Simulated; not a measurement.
# 1T-BiSCl monolayer in a perpendicular field, part 2 of 2

Aim: how the 1T-BiSCl monolayer screens a field along its normal, and what the field does to its bands. A positive field points along +c.

Plane-wave DFT, PBE-D3(BJ), built-in PAW (set soft_1); PAW set soft_1.

So far. Step 2 (Relaxation): The lattice constant a goes from 4.080 to 4.016 Å.

### Step 3. Atoms held, field 0

A sawtooth potential applies the field, turning back in the middle of the vacuum. With the dipole correction the typed value is the field outside the slab. The induced dipole is small, so the SCF threshold is tight.

The cell differs from the one that the last finished run ended in (c 36.609 → 21.218 Å).

input.yaml reads:

```yaml
crystal:
  lattice:
    - [4.0155984086, 0.0, 0.0]
    - [-2.0077992043, 3.4776102332, 0.0]
    - [0.0, 0.0, 21.2179405187]
  atoms:
    - { symbol: Cl, position: [0.6666666667, 0.3333333333, 0.4241693482] }
    - { symbol: Bi, position: [0.0, 0.0, 0.5078206801] }
    - { symbol: S, position: [0.3333333333, 0.6666666667, 0.5758306518] }
kpoints:
  mp_grid: { grid: [12, 12, 1] }
  band_path:
    path: [[0, 0, 0], [0.5, 0, 0], [0.33333333, 0.33333333, 0], [0, 0, 0]]
    npoints: 16
hamiltonian:
  xc: pbe
  dispersion: d3bj
  pseudopotentials: { kind: paw, paw: { folder: soft_1 } }
scf:
  occupations: { method: fermi_dirac, width: 0.02585 }
  convergence: { dr2_threshold: 1.0e-10 }
efield:
  axis: 3
  dipole_correction: true
  ramp_position: 0.97
  ramp_width: 0.06
  amplitude: 0
output:
  dos: { projected: true, e_range: [-6, 5] }
  write_potential: true
  write_density: true
  volumetric_format: npy
  elf: true
```

On the command line:

```console
> dft run input.yaml --threads 2 --pin off --max-ram 3072MiB --backend cpu --events-out ev --progress --plain --runs-dir out
```

Numbers of over 12 decimals in the logs are rounded to 6 here.

The log of the run:

```text
[...]
Crystal: 3 atoms, lattice volume = 296.302 Å³
Basis set: ecut = 420 eV, 5807 PW (Γ)
Bands: 18, of which v1, the nominal top of the filled ones, is band 14 counted from 1 (13 counted from 0)
Symmetry: 6 space group operations
[...]
k-points: 19 of 144 (time reversal used)
[...]
SCF iter   1: F=—  HF=-14384.210443 eV  |F-HF|=—  |Δ(HF+E_count)|=         —  Δρ=2.11e-2  dr2=3.43e0  ethr=3.10e-3  p=-0.000 e·Å  D=-1.81e-8 V/Å  ΔV_dip=0.00 eV  dr2_dipole=1.43e-2  V_vac-E_F(+/−)=5.63/5.63 eV  ⟨swp⟩=9.3  Hψ=2424  notcnv=0
efield: sawtooth ramp at fractional position 0.9700 (set: `efield.ramp_position`, or a place that a band, a saddle search or an elastic batch's reference lends), width 0.0600; the density the first Hamiltonian is built on has a dipole p = -0.000 e·Å; the dipole correction subtracts the counter field D = -1.81e-8 V/Å, which shifts the + side's vacuum level by +0.00 eV against the − side's; the planar-averaged density in the ramp window peaks in size at 1.1e-6 e/Å³
[...]
SCF iter   2: F=—  HF=-14383.510500 eV  |F-HF|=—  |Δ(HF+E_count)|=   7.00e-1  Δρ=1.05e-2  dr2=1.24e0  ethr=3.10e-3  p=-0.061 e·Å  D=-3.70e-2 V/Å  ΔV_dip=0.79 eV  dr2_dipole=1.99e-1  V_vac-E_F(+/−)=6.38/5.60 eV  ⟨swp⟩=3.5  Hψ=899  notcnv=0
[...]
SCF iter  12: F=-14383.351898 eV  HF=-14383.351898 eV  |F-HF|=1.82e-12  |Δ(HF+E_count)|=  5.82e-11  Δρ=6.76e-8  dr2=2.53e-11  ethr=1.00e-12  p=0.022 e·Å  D=1.35e-2 V/Å  ΔV_dip=-0.29 eV  dr2_dipole=1.95e-12  V_vac-E_F(+/−)=5.73/6.02 eV  ⟨swp⟩=1.9  Hψ=1184  notcnv=0
SCF 1 converged in 12 iterations: F = -14383.351898 eV  dr2 = 2.53e-11
[...]
NSCF: frozen V_eff on 49 k-points
efield: sawtooth ramp at fractional position 0.9700 (kept from the solve that this one continues, or follows in the run), width 0.0600; the density the first Hamiltonian is built on has a dipole p = 0.022 e·Å; the dipole correction subtracts the counter field D = 1.35e-2 V/Å, which shifts the + side's vacuum level by -0.29 eV against the − side's; the planar-averaged density in the ramp window peaks in size at 1.1e-6 e/Å³
[...]
SCF converged after 12 iterations
Free energy (F): -14383.351898 eV
[...]
Internal energy: -14383.351898 eV  (E = F + TS)
E sigma→0 (E₀):  -14383.351898 eV
Fermi energy:    -2.499646 eV
Dipole field:    D = 0.013450 V/Å  (p = 0.022024 e·Å, saw-weighted, corrected)
Work function:   Φ+ = 5.7322 eV   Φ− = 6.0176 eV
Levels:          The Fermi level and band energies are counted from a zero that moves with the ramp; work functions are not
[...]
--- Band table (eV; the first three rows and the last of 19) ---
  k-point 0: bands = [... 10 lower, -5.2304, -4.3868, -4.3868, -3.7774, -1.5904, -0.0913, -0.0913, 2.7708]
  k-point 1: bands = [... 10 lower, -5.2467, -4.6496, -4.4188, -3.5966, -1.3141, -0.1584, 0.0147, 2.8753]
  k-point 2: bands = [... 10 lower, -5.4971, -4.8156, -4.4949, -3.4902, -0.9026, -0.0155, 0.2706, 3.0909]
  k-point 18: bands = [... 10 lower, -6.6668, -5.0530, -4.6828, -3.7738, 0.3475, 0.7892, 1.2378, 4.5561]
```

The job ended after 9.2 s (2 threads of Arm Neoverse V2, shared host; peak memory 0.49 GiB; 18 s of CPU time).

The column dr2 measures how far the density is from self-consistency, as an energy; F and HF (Harris–Foulkes) agree once it is small.

This step gave:

| Quantity | Value |
| --- | --- |
| dipole along the normal | 0.02202 e·Å |
| gap along the path | 1.873 eV |
| smallest direct gap along the path | 2.187 eV |
| step between the vacuum levels | -0.2854 eV |
| ionisation energy, upper face | 6.696 eV |
| electron affinity, upper face | 4.823 eV |
| ionisation energy, lower face | 6.981 eV |
| gap, the smaller of path and mesh | 1.873 eV |

Running mean over a fixed 2.5 Å (it still follows the layers) of the planar mean; the ramp of the sawtooth is left out. Table of electron's electrostatic potential energy less the Fermi level by z:

```tsv
z (Å)	electron's electrostatic potential energy less the Fermi level (eV)
3.0	6.02
3.5	6.02
4.0	6.02
4.5	6.02
5.0	6.02
5.5	6.02
6.0	6.01
6.5	5.96
7.0	5.70
7.5	4.59
8.0	2.84
8.5	1.23
9.0	-0.637
9.5	-3.40
10.0	-5.45
10.5	-6.19
11.0	-6.76
11.5	-6.61
12.0	-4.28
12.5	-1.33
13.0	1.07
13.5	3.21
14.0	4.90
14.5	5.55
15.0	5.69
15.5	5.72
16.0	5.73
16.5	5.73
17.0	5.73
17.5	5.73
18.0	5.73
```

The density of states has structure finer than the step of the table below, so its rows give means over 0.25 eV, whole bins alone (the curve runs from -6 to 2.9 eV). Peaks (eV: height): -3.600: 8.37, -2.310: 15.4, -2.170: 37.6.

The density of states by energy, zero at the Fermi level of the run, which the smearing sets inside the gap; means over each step:

energy (eV), density of states (states/eV a cell) and a bar:
```
    -5.25        0.0 
    -5.00        1.0 ###
    -4.75        2.8 ########
    -4.50        1.5 ####
    -4.25        2.7 #######
    -4.00        2.6 #######
    -3.75        3.6 ##########
    -3.50        4.3 ############
    -3.25        2.4 #######
    -3.00        2.0 #####
    -2.75        1.0 ###
    -2.50        3.6 ##########
    -2.25       11.0 ##############################
    -2.00        1.7 #####
    -1.75        0.2 #
    -1.50        1.8 #####
    -1.25        3.4 #########
    -1.00        1.8 #####
    -0.75        0.0 
    -0.50        0.0 
    -0.25        0.0 
     0.00        0.0 
     0.25        0.0 
     0.50        0.0 
     0.75        0.0 
     1.00        0.1 
     1.25        0.3 #
     1.50        0.4 #
     1.75        1.2 ###
     2.00        2.4 #######
     2.25        1.8 #####
     2.50        2.5 #######
     2.75        2.4 #######
```

Projected DOS per atom over height of the atomic layer and energy from the Fermi level. Layers: Cl Bi S from below.

Values in states/eV, 22 rows by 3 columns, each cell a mean:
```
0.25 1.60 0.63
0.18 1.29 0.42
0.22 1.27 0.39
0.04 0.31 0.07
0.01 0.12 0.02
0.00 0.00 0.00
0.00 0.00 0.00
0.00 0.00 0.00
0.00 0.00 0.00
0.26 0.23 1.00
0.85 0.50 1.61
0.13 0.09 0.40
2.74 0.33 3.81
1.55 0.12 1.25
1.38 0.23 0.22
1.93 0.56 0.54
2.06 0.90 0.79
1.18 0.79 0.64
0.73 0.67 0.53
0.48 0.48 0.35
0.00 0.00 0.00
0.00 0.00 0.00
```
Columns: height of the atomic layer (Å) from 9 to 12.2 (not evenly spaced); rows upwards: energy from the Fermi level (eV) from -5.96 to 2.86.

The electronic bands at the labelled points (eV, zero at the Fermi level of the run, which the smearing sets inside the gap):

```tsv
point	band 11	band 12	band 13	band 14	band 15	band 16	band 17	band 18
Γ	-2.73	-1.89	-1.89	-1.28	0.91	2.41	2.41	5.27
halfway	-3.24	-2.31	-2.08	-1.13	1.75	3.02	3.05	5.78
M	-3.62	-2.27	-2.23	-1.70	1.88	3.38	3.61	5.51
halfway	-3.71	-2.50	-2.20	-1.39	2.55	3.11	3.68	6.01
K	-4.17	-2.55	-2.18	-1.27	2.85	3.29	3.74	7.06
halfway	-3.09	-2.44	-2.19	-1.05	2.34	2.60	3.28	5.98
Γ	-2.73	-1.89	-1.89	-1.28	0.91	2.41	2.41	5.27
```

The electronic bands as a text plot (rows in eV, shown from -5.0 to 5.3 only):

```
    5.1 |+                                                      +
    4.6 |
    4.2 |
    3.8 |                ++++++++++++++++++++++
    3.3 |           +++++++++++++++   +++++++  ++++++++
    2.9 |      +++++               +++++++++++++++++   +++++
    2.5 |++++++++                 +++            ++++++++++++++++
    2.1 |               ++++++++++                    +++
    1.6 |    +++++++++++                                 +++
    1.2 |  ++                                               +++
    0.8 |++                                                    ++
    0.4 |
   -0.1 |
   -0.5 |
   -0.9 |   ********                             **************
   -1.4 |***        *****        ****************              **
   -1.8 |*******         ********                           *****
   -2.2 |  ****************************************************
   -2.6 |******                   ********************   ********
   -3.1 | **********                               ****** ******
   -3.5 |    ***   *****************           ****    *****
   -3.9 |       ***            **** ***** *****    ******
   -4.4 |          ***             *****************
   -4.8 |             **************************
         Γ                   M           K                      Γ
```

Valence density in the ca plane at fractional y = 0.000, with atoms of Bi within 0.2 Å of it. It is the smooth field of the valence electrons, not physical close to the nuclei.

Values in e/Å³, 6 rows by 16 columns, each cell a mean:
```
0.0 0.0 0.0 0.0 0.0 0.0 0.0 0.1 2.7 3.2 0.2 0.0 0.0 0.0 0.0 0.0
0.0 0.0 0.0 0.0 0.0 0.0 0.0 0.1 0.4 0.5 0.1 0.0 0.0 0.0 0.0 0.0
0.0 0.0 0.0 0.0 0.0 0.0 0.1 0.2 0.1 0.1 0.2 0.1 0.0 0.0 0.0 0.0
0.0 0.0 0.0 0.0 0.0 0.0 0.1 0.2 0.1 0.2 0.2 0.1 0.0 0.0 0.0 0.0
0.0 0.0 0.0 0.0 0.0 0.0 0.0 0.1 0.8 0.9 0.1 0.0 0.0 0.0 0.0 0.0
0.0 0.0 0.0 0.0 0.0 0.0 0.0 0.1 3.5 4.2 0.2 0.0 0.0 0.0 0.0 0.0
```
Columns run along c (16.0 Å, from fractional 0.09 to 0.84 of the cell), rows up along a (4.0 Å). Atoms in or near the plane, at fractional coordinates: Bi at (0.51, 0.00).

ELF in the ca plane at fractional y = 0.000, with atoms of Bi within 0.2 Å of it. It is the smooth field of the valence electrons, not physical close to the nuclei.

Ten even steps from '0' (0.00) to '9' (0.76), each cell a mean:
```
00000000000000002552224420000000000000000000
00000000000000001455444321000000000000000000
00000000000012332235543344320000000000000000
00000000000135775322334677642100000000000000
00000000000257998521136899864100000000000000
00000000001258999620136899874200000000000000
00000000000247887411235788753100000000000000
00000000000024553224433466531000000000000000
00000000000001111355554322110000000000000000
00000000000000002563235320000000000000000000
00000000000000003552324420000000000000000000
```
Columns run along c (16.0 Å, from fractional 0.16 to 0.92 of the cell), rows up along a (4.0 Å). Atoms in or near the plane, at fractional coordinates: Bi at (0.51, 0.00).

Electrostatic potential energy in the ca plane at fractional y = 0.000, with atoms of Bi within 0.2 Å of it. With pseudopotentials it is smooth inside the atoms' cores, unlike the true potential.

Ten even steps from '0' (-42 eV) to '9' (3 eV), each cell a mean:
```
99999999999999999999873000047999999999999999
99999999999999999999985100268999999999999999
99999999999999999999987644688999999999999999
99999999999999999999998888889999999999999999
99999999999999999999999999988999999999999999
99999999999999999999999999988899999999999999
99999999999999999999999888888999999999999999
99999999999999999999998766789999999999999999
99999999999999999999986311478999999999999999
99999999999999999999974000058999999999999999
99999999999999999999872000037899999999999999
```
Columns run along c (16.0 Å, from fractional 0.09 to 0.84 of the cell; values clipped at the 3rd and 97th percentile), rows up along a (4.0 Å). Atoms in or near the plane, at fractional coordinates: Bi at (0.51, 0.00).

The gap is 1.87 eV, with the valence edge 6.70 eV and the conduction edge 4.82 eV under the upper vacuum level. Spin-orbit coupling, left out in this run, matters for the bands of elements this heavy.

### Step 4. Atoms held, field 0.1 V/Å

Edit input.yaml of step 3 so:

```diff
@@ -24,7 +24,6 @@
   dipole_correction: true
-  ramp_position: 0.97
-  ramp_width: 0.06
-  amplitude: 0
+  ramp_position: 0.9411
+  ramp_width: 0.1192
+  amplitude: 0.1
 output:
-  dos: { projected: true, e_range: [-6, 5] }
   write_potential: true
@@ -32,2 +31 @@
   volumetric_format: npy
-  elf: true
```

The log of the run:

```text
[...]
Crystal: 3 atoms, lattice volume = 296.302 Å³
Basis set: ecut = 420 eV, 5807 PW (Γ)
Bands: 18, of which v1, the nominal top of the filled ones, is band 14 counted from 1 (13 counted from 0)
Symmetry: 6 space group operations
[...]
k-points: 19 of 144 (time reversal used)
[...]
--- Band table (eV; the first three rows and the last of 19) ---
  k-point 0: bands = [... 10 lower, -5.2373, -4.3714, -4.3714, -3.7521, -1.5839, -0.0802, -0.0802, 2.7805]
  k-point 1: bands = [... 10 lower, -5.2534, -4.6340, -4.4047, -3.5760, -1.3064, -0.1473, 0.0257, 2.8912]
  k-point 2: bands = [... 10 lower, -5.4999, -4.8051, -4.4837, -3.4739, -0.8933, -0.0043, 0.2817, 3.1340]
  k-point 18: bands = [... 10 lower, -6.6657, -5.0548, -4.6702, -3.7666, 0.3599, 0.8010, 1.2482, 4.5924]
[key lines of the parts left out:]
SCF converged after 11 iterations
Free energy (F): -14383.355904 eV
Fermi energy:    -2.488379 eV
Dipole field:    D = 0.035484 V/Å  (p = 0.058104 e·Å, saw-weighted, corrected)
```

The job ended after 8.7 s (2 threads; peak memory 0.46 GiB; 17 s of CPU time).

The dipole is 0.0581 e·Å, 0.0361 e·Å from its value without field, and the gap 1.863 eV.

### Step 5. Atoms held, field -0.1 V/Å

Edit input.yaml of step 4 so:

```diff
@@ -26,3 +26,3 @@
   ramp_width: 0.1192
-  amplitude: 0.1
+  amplitude: -0.1
 output:
```

The log of the run:

```text
[...]
Crystal: 3 atoms, lattice volume = 296.302 Å³
Basis set: ecut = 420 eV, 5807 PW (Γ)
Bands: 18, of which v1, the nominal top of the filled ones, is band 14 counted from 1 (13 counted from 0)
Symmetry: 6 space group operations
[...]
k-points: 19 of 144 (time reversal used)
[...]
--- Band table (eV; the first three rows and the last of 19) ---
  k-point 0: bands = [... 10 lower, -5.2239, -4.4025, -4.4025, -3.8030, -1.5974, -0.1026, -0.1026, 2.5167]
  k-point 1: bands = [... 10 lower, -5.2405, -4.6653, -4.4331, -3.6175, -1.3220, -0.1699, 0.0033, 2.6123]
  k-point 2: bands = [... 10 lower, -5.4948, -4.8263, -4.5061, -3.5067, -0.9124, -0.0273, 0.2593, 2.8460]
  k-point 18: bands = [... 10 lower, -6.6684, -5.0516, -4.6955, -3.7813, 0.3347, 0.7770, 1.2270, 4.5134]
[key lines of the parts left out:]
SCF converged after 12 iterations
Free energy (F): -14383.351500 eV
Fermi energy:    -2.511147 eV
Dipole field:    D = -0.008600 V/Å  (p = -0.014082 e·Å, saw-weighted, corrected)
```

It took 8.8 s on 2 threads; peak memory 0.46 GiB; 17 s of CPU time.

The dipole is -0.0141 e·Å, -0.0361 e·Å from its value without field, and the gap 1.882 eV.

### Step 6. Response, atoms held

This step: plane-wave DFT, PBE-D3(BJ), built-in PAW (set soft_1); response to a field along the normal, atoms held; PAW set soft_1.

The dipoles give the slope, and the difference of two potentials shows where the field is screened.

This step gave:

| Quantity | Value |
| --- | --- |
| equivalent conductor thickness p/(ε₀AE) | 4.677 Å |
| distance between the outer atoms | 3.218 Å |

The dipole of the cell by applied field:

```tsv
applied field (V/Å)	dipole of the cell (e·Å)
-0.1000	-0.0141
0.0000	0.0220
0.1000	0.0581
```

Local field over the applied field, running mean. From the potentials at -0.1 and 0.1 V/Å; running mean over 2.5 Å. Local field over applied field against z:

```tsv
z (Å)	local field over applied field
4.13	1.000
4.42	1.000
4.86	0.999
5.16	0.998
5.60	0.995
5.89	0.990
6.19	0.979
6.63	0.945
6.93	0.902
7.22	0.838
7.66	0.712
7.96	0.617
8.40	0.471
8.69	0.377
8.99	0.293
9.43	0.194
9.72	0.149
10.02	0.117
10.46	0.0842
10.76	0.0738
11.20	0.0754
11.49	0.0887
11.79	0.119
12.23	0.207
12.52	0.294
12.82	0.395
13.26	0.553
13.56	0.655
14.00	0.793
14.29	0.866
14.59	0.920
15.03	0.967
15.32	0.982
15.62	0.991
16.06	0.997
16.36	0.998
16.80	0.999
17.09	1.000
```

Electrons, planar mean, per unit field. The induced electron density by z:

z (Å), induced electron density (e/Å³ per V/Å) and a bar from the least value:
```
     4.13    0.00000 ###############
     4.57    0.00000 ###############
     5.01    0.00000 ###############
     5.45    0.00001 ###############
     5.89    0.00004 ###############
     6.34    0.00012 ################
     6.78    0.00035 #################
     7.22    0.00091 ###################
     7.66    0.00209 ########################
     8.10    0.00339 ##############################
     8.55    0.00255 ##########################
     8.99    0.00107 ####################
     9.43    0.00057 ##################
     9.87   -0.00006 ###############
    10.31    0.00011 ################
    10.90    0.00091 ###################
    11.35    0.00018 ################
    11.79   -0.00087 ###########
    12.23   -0.00121 ##########
    12.67   -0.00230 #####
    13.11   -0.00343 
    13.56   -0.00249 ####
    14.00   -0.00124 ##########
    14.44   -0.00053 #############
    14.88   -0.00021 ##############
    15.32   -0.00008 ###############
    15.77   -0.00003 ###############
    16.21   -0.00001 ###############
    16.65    0.00000 ###############
    17.09    0.00000 ###############
```

The smaller of the gaps on the path and on the k-mesh, counted as 0 under 0.03 eV. Gap against applied field:

```tsv
applied field (V/Å)	gap (eV)
-0.1000	1.88
0.0000	1.87
0.1000	1.86
```

By hand: between -0.1 and 0.1 V/Å the dipole changes by 0.07219 e·Å, a slope of 0.3609 e·Å²/V. A perfect conductor of thickness t has p = ε₀AEt, so t = 180.95 × 0.3609 / 13.965 = 4.68 Å (e/ε₀ = 180.95 V·Å, A in Å²).

The induced dipole is that of a conductor 4.68 Å thick.

### Step 7. Outcome

| Item | Value |
| --- | --- |
| gap without field | 1.87 eV |
| ionisation energy, upper face | 6.70 eV |
| electron affinity, upper face | 4.82 eV |
| step between the vacuum levels | -0.285 eV |
| equivalent conductor thickness, atoms held | 4.68 Å |

In words: The induced dipole equals that of a perfect conductor 4.68 Å thick, while the outer atoms lie 3.22 Å apart; an out-of-plane ε follows only once a thickness t is chosen, by 1 − 1/ε = 4.68 Å / t. The two faces differ: the vacuum level above lies 0.29 eV lower than the one below. The gap stays within 0.01 eV of 1.87 eV over the fields run, up to 0.1 V/Å in size. Semilocal functionals give gaps that are too small, and excitons are not included. Spin-orbit coupling is left out, which matters for the bands of elements this heavy.

[Logs are printed without paths, hosts, clocks, repeated set-up lines and the standing remarks that a program may print on its own settings, such as how far it seeks lower states.]

[Hosts, paths, dates, database ids (printed as entryN), source tags and the programs' standing remarks are cut or masked in the printed files.]

[Maps of the electrostatic potential energy from the program leave out the sawtooth potential of an applied field or a dipole correction, so their vacuum need not be flat; planar profiles and work functions include it.]
